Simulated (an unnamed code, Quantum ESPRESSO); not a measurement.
# The work function of Au(100), 5 layers, one monolayer of Na on hollow sites, level by level, part 2 of 6

How much energy does it take to lift an electron out of Au(100), 5 layers, one monolayer of Na on hollow sites, and how far do the settings matter?

Quantum ESPRESSO 7.5; plane-wave DFT, PBE, GBRV ultrasoft pseudopotentials; geometry and cross-check by the unnamed code with PAW datasets.

So far. Step 2 (Geometry from the unnamed code): The relaxation lowers the energy by 11 meV an atom. Held were the atoms numbered 1, 2 and 3; the forces quoted are those on the free ones.

## Step 3: Ground state

A dipole correction (tefield, dipfield, eamp = 0) lets each face keep its own vacuum level; its ramp sits in the vacuum at emaxpos, and symmetry is switched off.

Level of this step: plane-wave DFT, PBE, GBRV ultrasoft pseudopotentials (Quantum ESPRESSO 7.5).

File scf.in:

```
&control
  prefix = 'scf'
  outdir = './out'
  pseudo_dir = './pseudo'
  calculation = 'scf'
  tprnfor = .true.
  tefield = .true.
  dipfield = .true.
/
&system
  ibrav = 0
  nat = 6
  ntyp = 2
  ecutwfc = 40
  ecutrho = 200
  occupations = 'smearing'
  smearing = 'mv'
  degauss = 0.02
  edir = 3
  emaxpos = 0.97
  eopreg = 0.04
  eamp = 0.0
/
&electrons
  conv_thr = 1e-07
  mixing_beta = 0.4
  electron_maxstep = 120
  mixing_mode = 'local-TF'
/
ATOMIC_SPECIES
  Au  196.9666  au_pbe_v1.uspp.F.UPF
  Na  22.9898  na_pbe_v1.5.uspp.F.UPF
CELL_PARAMETERS angstrom
  2.88499566720000 0.00000000000000 0.00000000000000
  0.00000000000000 2.88499566720000 0.00000000000000
  0.00000000000000 0.00000000000000 27.16000000000000
ATOMIC_POSITIONS crystal
  Au  0.000000000000 0.000000000000 0.305596465400
  Au  0.500000000000 0.500000000000 0.380706921900
  Au  0.000000000000 0.000000000000 0.455817378500
  Au  0.500000000000 0.500000000000 0.534892131114
  Au  -0.000000000000 0.000000000000 0.616090209158
  Na  0.500000000000 0.500000000000 0.698232399747
K_POINTS automatic
  8 8 1 0 0 0
```

Command:

```
OMP_NUM_THREADS=1 mpirun -n 4 pw.x -nk 4 -in scf.in > scf.out
```

Log:

```text
Program PWSCF v.7.5 starts
[citation notice left out]

     Parallel version (MPI & OpenMP), running on       4 processor cores
     Number of MPI processes:                 4
     Threads/MPI process:                     1

     MPI processes distributed on     1 nodes
[...]
Current dimensions of program PWSCF are:
     Max number of different atomic species (ntypx) = 10
     Max number of k-points (npk) =  40000
     Max angular momentum in pseudopotentials (lmaxx) =  4
     Presently no symmetry can be used with electric field

     K-points division:     npool     =       4
     Subspace diagonalization in iterative solution of the eigenvalue problem:
     a serial algorithm will be used

     G-vector sticks info
     --------------------
     sticks:   dense  smooth     PW     G-vecs:    dense   smooth      PW
     Sum         481     373    121                73007    52043    9397

     Using Slab Decomposition

     bravais-lattice index     =            0
     lattice parameter (alat)  =       5.4519  a.u.
     unit-cell volume          =    1525.5158 (a.u.)^3
     number of atoms/cell      =            6
     number of atomic types    =            2
     number of electrons       =        64.00
     number of Kohn-Sham states=           38
     kinetic-energy cutoff     =      40.0000  Ry
     charge density cutoff     =     200.0000  Ry
     scf convergence threshold =      1.0E-07
     mixing beta               =       0.4000
     number of iterations used =            8  local-TF  mixing
     Exchange-correlation=  SLA  PW   PBX  PBC
                           (   1   4   3   4   0   0   0)

     celldm(1)=   5.451852  celldm(2)=   0.000000  celldm(3)=   0.000000
     celldm(4)=   0.000000  celldm(5)=   0.000000  celldm(6)=   0.000000

     crystal axes: (cart. coord. in units of alat)
               a(1) = (   1.000000   0.000000   0.000000 )
               a(2) = (   0.000000   1.000000   0.000000 )
               a(3) = (   0.000000   0.000000   9.414226 )

     reciprocal axes: (cart. coord. in units 2 pi/alat)
               b(1) = (  1.000000  0.000000  0.000000 )
               b(2) = (  0.000000  1.000000  0.000000 )
               b(3) = (  0.000000  0.000000  0.106222 )

     PseudoPot. # 1 for Au read from file:
     ./pseudo/au_pbe_v1.uspp.F.UPF
     Pseudo is Ultrasoft + core correction, Zval = 11.0
     Generated by new atomic code, or converted to UPF format
     Using radial grid of  985 points,  7 beta functions with:
                l(1) =   0
                l(2) =   0
                l(3) =   1
                l(4) =   1
                l(5) =   2
                l(6) =   2
                l(7) =   3
     Q(r) pseudized with  6 coefficients,  rinner =    1.900   1.900   1.900
                                                       1.900   1.900   1.900
                                                       1.900

     PseudoPot. # 2 for Na read from file:
     ./pseudo/na_pbe_v1.5.uspp.F.UPF
     Pseudo is Ultrasoft, Zval =  9.0
     Generated by new atomic code, or converted to UPF format
     Using radial grid of  819 points,  5 beta functions with:
                l(1) =   0
                l(2) =   0
                l(3) =   1
                l(4) =   1
                l(5) =   2
     Q(r) pseudized with  8 coefficients,  rinner =    1.250   1.250   1.250
                                                       1.250   1.250

     atomic species   valence    mass     pseudopotential
     Au               11.00   196.96660     Au( 1.00)
     Na                9.00    22.98980     Na( 1.00)

     No symmetry found

   Cartesian axes

     site n.     atom                  positions (alat units)
         1        Au     tau(   1) = (   0.0000000   0.0000000   2.8769541  )
         2        Au     tau(   2) = (   0.5000000   0.5000000   3.5840608  )
         3        Au     tau(   3) = (   0.0000000   0.0000000   4.2911676  )
         4        Au     tau(   4) = (   0.5000000   0.5000000   5.0355952  )
         5        Au     tau(   5) = (   0.0000000   0.0000000   5.8000122  )
         6        Na     tau(   6) = (   0.5000000   0.5000000   6.5733173  )

     number of k points=    34  Marzari-Vanderbilt smearing, width (Ry)=  0.0200
                       cart. coord. in units 2pi/alat
        k(    1) = (   0.0000000   0.0000000   0.0000000), wk =   0.0312500
        k(    2) = (   0.0000000   0.1250000   0.0000000), wk =   0.0625000
        k(    3) = (   0.0000000   0.2500000   0.0000000), wk =   0.0625000
        k(    4) = (   0.0000000   0.3750000   0.0000000), wk =   0.0625000
        k(    5) = (   0.0000000  -0.5000000   0.0000000), wk =   0.0312500
        k(    6) = (   0.1250000   0.0000000   0.0000000), wk =   0.0625000
        k(    7) = (   0.1250000   0.1250000   0.0000000), wk =   0.0625000
        k(    8) = (   0.1250000   0.2500000   0.0000000), wk =   0.0625000
        k(    9) = (   0.1250000   0.3750000   0.0000000), wk =   0.0625000
        k(   10) = (   0.1250000  -0.5000000   0.0000000), wk =   0.0625000
[...]
k(   34) = (  -0.5000000  -0.5000000   0.0000000), wk =   0.0312500

     Dense  grid:    73007 G-vectors     FFT dimensions: (  25,  25, 240)

     Smooth grid:    52043 G-vectors     FFT dimensions: (  24,  24, 216)

     Check: negative core charge=   -0.000006

     Initial potential from superposition of free atoms

     starting charge      63.9931, renormalised to      64.0000

     negative rho (up, down):  2.818E-04 0.000E+00

     Adding external electric field

     Computed dipole along edir(3) :
        Dipole                0.0654 Ry au,          0.1663 Debye
        Dipole field          0.0005 Ry au,

        Potential amp.       -0.0531 Ry
        Total length         49.2720 bohr

     Starting wfcs are   50 randomized atomic wfcs

     Self-consistent Calculation

     iteration #  1     ecut=    40.00 Ry     beta= 0.40
     Davidson diagonalization with overlap
     ethr =  1.00E-02,  avg # of iterations =  5.2

     negative rho (up, down):  4.911E-04 0.000E+00

     Adding external electric field

     Computed dipole along edir(3) :
        Dipole                0.0808 Ry au,          0.2053 Debye
        Dipole field          0.0007 Ry au,

        Potential amp.       -0.0656 Ry
[...]
Dipole                0.1701 Ry au,          0.4323 Debye
[...]
total energy              =    -670.24060335 Ry
     estimated scf accuracy    <       0.00021748 Ry

     iteration #  9     ecut=    40.00 Ry     beta= 0.40
[...]
negative rho (up, down):  1.212E-08 0.000E+00

[...]
Dipole                0.1619 Ry au,          0.4115 Debye
[...]
total energy              =    -670.24060347 Ry
     estimated scf accuracy    <       0.00013101 Ry

     iteration # 10     ecut=    40.00 Ry     beta= 0.40
[...]
negative rho (up, down):  2.667E-08 0.000E+00

[...]
Dipole                0.1608 Ry au,          0.4086 Debye
[...]
total energy              =    -670.24059813 Ry
     estimated scf accuracy    <       0.00004809 Ry

     iteration # 11     ecut=    40.00 Ry     beta= 0.40
[...]
negative rho (up, down):  1.181E-07 0.000E+00

[...]
Dipole                0.1606 Ry au,          0.4081 Debye
[...]
total energy              =    -670.24059783 Ry
     estimated scf accuracy    <       0.00001416 Ry

     iteration # 12     ecut=    40.00 Ry     beta= 0.40
[...]
negative rho (up, down):  6.386E-07 0.000E+00

[...]
Dipole                0.1605 Ry au,          0.4080 Debye
[...]
total energy              =    -670.24059695 Ry
     estimated scf accuracy    <       0.00001020 Ry

     iteration # 13     ecut=    40.00 Ry     beta= 0.40
[...]
negative rho (up, down):  1.441E-05 0.000E+00

[...]
Dipole                0.1611 Ry au,          0.4095 Debye
[...]
total energy              =    -670.24059586 Ry
     estimated scf accuracy    <       0.00000427 Ry

     iteration # 14     ecut=    40.00 Ry     beta= 0.40
[...]
negative rho (up, down):  1.666E-05 0.000E+00

[...]
Dipole                0.1610 Ry au,          0.4093 Debye
[...]
total energy              =    -670.24059619 Ry
     estimated scf accuracy    <       0.00000052 Ry

     iteration # 15     ecut=    40.00 Ry     beta= 0.40
[...]
negative rho (up, down):  3.938E-05 0.000E+00

[...]
Dipole                0.1606 Ry au,          0.4082 Debye
[...]
total energy              =    -670.24059621 Ry
     estimated scf accuracy    <       0.00000035 Ry

     iteration # 16     ecut=    40.00 Ry     beta= 0.40
[...]
negative rho (up, down):  5.756E-05 0.000E+00

[...]
Dipole                0.1611 Ry au,          0.4095 Debye
[...]
End of self-consistent calculation

          k = 0.0000 0.0000 0.0000 (  6599 PWs)   bands (ev):

   -48.8571 -20.7613 -20.7031 -20.7031  -5.1695  -4.1483  -3.0089  -2.6028
    -2.3775  -2.3595  -1.9447  -1.5156  -1.0501  -0.6815  -0.3174  -0.2442
    -0.2442   0.3008   0.3008   0.3789   0.7318   0.9422   0.9422   0.9459
     1.1293   1.4128   1.6429   1.6718   1.6718   1.9174   2.1635   2.2658
     2.2658   2.2973   3.8808   5.0068   6.6060   7.7987

          k = 0.0000 0.1250 0.0000 (  6555 PWs)   bands (ev):

   -48.8545 -20.7571 -20.7353 -20.7002  -4.8255  -3.8416  -2.7597  -2.3902
    -2.1742  -2.1266  -1.7197  -1.3407  -0.9318  -0.5558  -0.4063  -0.3398
    -0.1798   0.0785   0.2237   0.2665   0.5797   0.7147   0.8547   1.0776
     1.0908   1.2892   1.3729   1.4042   1.7142   1.8544   2.0240   2.0472
     2.3002   3.0998   4.3768   5.8339   6.9207   8.0714

          k = 0.0000 0.2500 0.0000 (  6551 PWs)   bands (ev):

   -48.8480 -20.8127 -20.7469 -20.6934  -3.9234  -3.1869  -2.4865  -2.0489
    -1.9840  -1.4206  -0.9554  -0.6592  -0.6395  -0.4859  -0.3993  -0.3298
    -0.1621  -0.0777  -0.0205   0.0886   0.4220   0.5166   0.6827   0.6991
     1.0169   1.1109   1.2421   1.5116   1.5666   1.7428   2.0550   2.2160
     2.8502   4.0811   5.4965   7.2465   7.9498   8.6779

          k = 0.0000 0.3750 0.0000 (  6515 PWs)   bands (ev):

   -48.8415 -20.8890 -20.7367 -20.6866  -3.0106  -2.8240  -2.4122  -1.9945
    -1.7177  -0.9448  -0.8959  -0.6894  -0.5673  -0.4684  -0.2260  -0.1887
    -0.1696   0.0556   0.2664   0.3154   0.3501   0.7245   0.9366   1.0002
     1.2830   1.4590   1.6931   1.7979   1.9796   2.0894   2.0990   2.3072
     3.9701   5.3719   6.2385   6.5890   7.1939   8.4766

          k = 0.0000-0.5000 0.0000 (  6498 PWs)   bands (ev):

   -48.8388 -20.9204 -20.7325 -20.6838  -2.8356  -2.7896  -2.2048  -2.0440
    -1.5410  -0.9331  -0.7765  -0.6923  -0.6781  -0.5848  -0.3035  -0.2627
    -0.2276   0.2091   0.2473   0.2550   0.5876   0.6120   1.1169   1.4854
     1.5003   1.5620   1.8604   1.9496   2.0527   3.4793   3.7131   3.8931
     3.9441   4.2217   4.6286   6.5185   7.1534   7.2663

          k = 0.1250 0.0000 0.0000 (  6555 PWs)   bands (ev):

   -48.8545 -20.7571 -20.7353 -20.7002  -4.8255  -3.8416  -2.7597  -2.3902
    -2.1742  -2.1266  -1.7197  -1.3407  -0.9318  -0.5558  -0.4063  -0.3398
    -0.1798   0.0785   0.2237   0.2665   0.5797   0.7147   0.8547   1.0776
     1.0908   1.2892   1.3729   1.4042   1.7142   1.8544   2.0240   2.0472
     2.3002   3.0998   4.3768   5.8339   6.9207   8.0714

[...]
the Fermi energy is     4.1791 ev

!    total energy              =    -670.24059618 Ry
     estimated scf accuracy    <       0.00000007 Ry
     smearing contrib. (-TS)   =      -0.00339704 Ry
     internal energy E=F+TS    =    -670.23719913 Ry

     The total energy is F=E-TS. E is the sum of the following terms:
     one-electron contribution =   -4382.21100195 Ry
     hartree contribution      =    2238.37909569 Ry
     xc contribution           =    -325.52934287 Ry
     ewald contribution        =    1799.12383623 Ry
     electric field correction =       0.00021377 Ry

     convergence has been achieved in  16 iterations

     negative rho (up, down):  5.756E-05 0.000E+00

     Forces acting on atoms (cartesian axes, Ry/au):

     atom    1 type  1   force =    -0.00000015   -0.00000077   -0.01325293
     atom    2 type  1   force =    -0.00000048    0.00000205   -0.00397807
     atom    3 type  1   force =    -0.00000020   -0.00000064    0.01807632
     atom    4 type  1   force =     0.00000067    0.00000050   -0.00022464
     atom    5 type  1   force =     0.00000047   -0.00000016   -0.00076396
     atom    6 type  2   force =    -0.00000030   -0.00000098    0.00014328

     Total force =     0.022779     Total SCF correction =     0.001370

[...]
=------------------------------------------------------------------------------=
   JOB DONE.
=------------------------------------------------------------------------------=
[key lines of the parts left out:]
Dipole field          0.0013 Ry au,
```

Numbers from this step:

```
free energy             : -9119.0879 eV
Fermi energy            : 4.179 eV
dipole along the normal : 0.08526 e·Å
```

The run needed 16 iterations to bring the estimated error under 1e-07 Ry; the largest force on any atom, held or free, is 0.46 eV/Å.

## Step 4: Potential by pp.x

plot_num = 11 writes the bare and Hartree potential. It leaves out exchange and correlation, which fade slowly, so it flattens close to the surface.

File pot.in:

```
&inputpp
  prefix = 'scf'
  outdir = './out'
  filplot = 'pot.dat'
  plot_num = 11
/
```

Command:

```
OMP_NUM_THREADS=1 mpirun -n 4 pp.x -in pot.in > pot.out
```

Log:

```text
[banner, memory and clock lines left out]
Program POST-PROC v.7.5 starts

          URL

     ./out/scf.save/

     IMPORTANT: XC functional enforced from input :
     Exchange-correlation= PBE
                           (   1   4   3   4   0   0   0)
     Any further DFT definition will be discarded
     Please, verify this is what you really want

     Check: negative core charge=   -0.000006

     negative rho (up, down):  5.756E-05 0.000E+00

     Adding external electric field

     Computed dipole along edir(3) :
        Dipole                0.1611 Ry au,          0.4095 Debye
        Dipole field          0.0013 Ry au,

        Potential amp.       -0.1308 Ry
        Total length         49.2720 bohr

     Calling punch_plot, plot_num =  11

     Adding external electric field

     Computed dipole along edir(3) :
        Dipole                0.1611 Ry au,          0.4095 Debye
        Dipole field          0.0013 Ry au,

        Potential amp.       -0.1308 Ry
        Total length         49.2720 bohr

     Writing data to file  pot.dat
     Message from routine chdens:
     namelist plot not found or invalid, exiting
```

Numbers from this step:

| Quantity | Value |
| --- | --- |
| work function of the upper face | 3.136 eV |
| slope of the potential above | 0.003831 eV/Å |
| upper vacuum line continued to the top atoms, over the Fermi level | 3.115 eV |
| work function of the lower face | 4.991 eV |
| slope of the potential below | -1.12e-4 eV/Å |
| lower vacuum line continued to the bottom atoms, over the Fermi level | 4.991 eV |

Electrostatic potential energy of an electron, with the sawtooth; zero at the Fermi level. Potential energy, planar mean against z:

```csv
z (Å),"potential energy, planar mean (eV)"
0,4.53
1,4.99
2,4.99
3,4.99
4,4.99
5,4.98
6,4.90
7,3.48
8,-1.49
9,-1.77
10,-2.22
11,-2.18
12,-2.25
13,-1.97
14,-2.08
15,-2.10
16,-1.48
17,-1.83
18,0.325
19,34.3
20,-0.00485
21,2.46
22,3.02
23,3.12
24,3.13
25,3.14
26,3.14
27,4.26
```

Electrostatic potential energy in the ca plane at fractional y = 0.500, with atoms of Au and Na within 0.2 Å of it. With pseudopotentials it is smooth inside the atoms' cores, unlike the true potential.

Values in eV, 5 rows by 16 columns, each cell a mean:
```
-4 -2  1  1 -3 -2  2  1  0 -3  0  3  3  3  3  3
-2 -5  2  1 -3 -4  2  3 11 45 -1  2  3  3  3  3
 7 -2  2  0  4  1  2  3 20 56  0  2  3  3  3  3
-6 -5  2  1 -6 -5  2  2  4 23 -1  2  3  3  3  3
-2  0  1  1 -1  0  1  1  1 -1  1  3  3  3  3  3
```
Columns run along c (16.0 Å, from fractional 0.36 to 0.95 of the cell; values clipped at the 3rd and 97th percentile), rows up along a (2.9 Å). Atoms in or near the plane, at fractional coordinates: Au at (0.38, 0.50), Au at (0.53, 0.50), Na at (0.70, 0.50).

A straight line through the vacuum has a slope of 4 meV/Å; the tail of the density may enter that fit.

## Step 5: Macroscopic average

average.x takes the planar mean and smooths it over a window of one repeat.

File avg.in:

```
1
pot.dat
1.0
533
3
3.8550412942
```

Command:

```
OMP_NUM_THREADS=1 average.x < avg.in > avg.out
```

Log:

```text
[banner, memory and clock lines left out]
Program AVERAGE v.7.5 starts

          URL

     Reading header from file  pot.dat
     Reading data from file  pot.dat
     Output written to file avg.dat

[...]
```

This step gave:

```
average.x's running mean inside the slab, on the run's own zero                  : 2.273 eV
mean potential by an exact Fourier window inside the slab, on the run's own zero : 2.276 eV
```

Electrostatic potential energy of an electron, with the sawtooth; zero at the Fermi level; window 2.0400 Å. The potential energy by z:

```csv
z (Å),planar mean (eV),running mean (eV)
0,4.53,4.31
1,4.99,4.96
2,4.99,4.99
3,4.99,4.99
4,4.99,4.99
5,4.98,4.97
6,4.90,4.71
7,3.48,2.39
8,-1.51,-0.571
9,-1.78,-1.68
10,-2.23,-1.90
11,-2.18,-1.94
12,-2.24,-1.87
13,-1.98,-1.54
14,-2.09,-1.50
15,-2.11,-1.40
16,-1.48,-1.40
17,-1.83,-1.37
18,0.318,7.28
19,34.3,13.4
20,-0.00366,7.02
21,2.46,2.14
22,3.02,2.94
23,3.12,3.10
24,3.13,3.13
25,3.14,3.14
26,3.14,3.33
27,4.26,4.17
```

Where the running mean is not flat inside, average.x's window, rounded to the grid, doesn't match the spacings there.

(Continued in part 3 of 6.)

[Logs are printed without paths, hosts, clocks, repeated set-up lines and the standing remarks that a program may print on its own settings, such as how far it seeks lower states.]

[Hosts, paths, dates, database ids (printed as entryN), source tags and the programs' standing remarks are cut or masked in the printed files.]

[Maps of the electrostatic potential energy from the unnamed code leave out the sawtooth potential of an applied field or a dipole correction, so their vacuum need not be flat; planar profiles and work functions include it.]
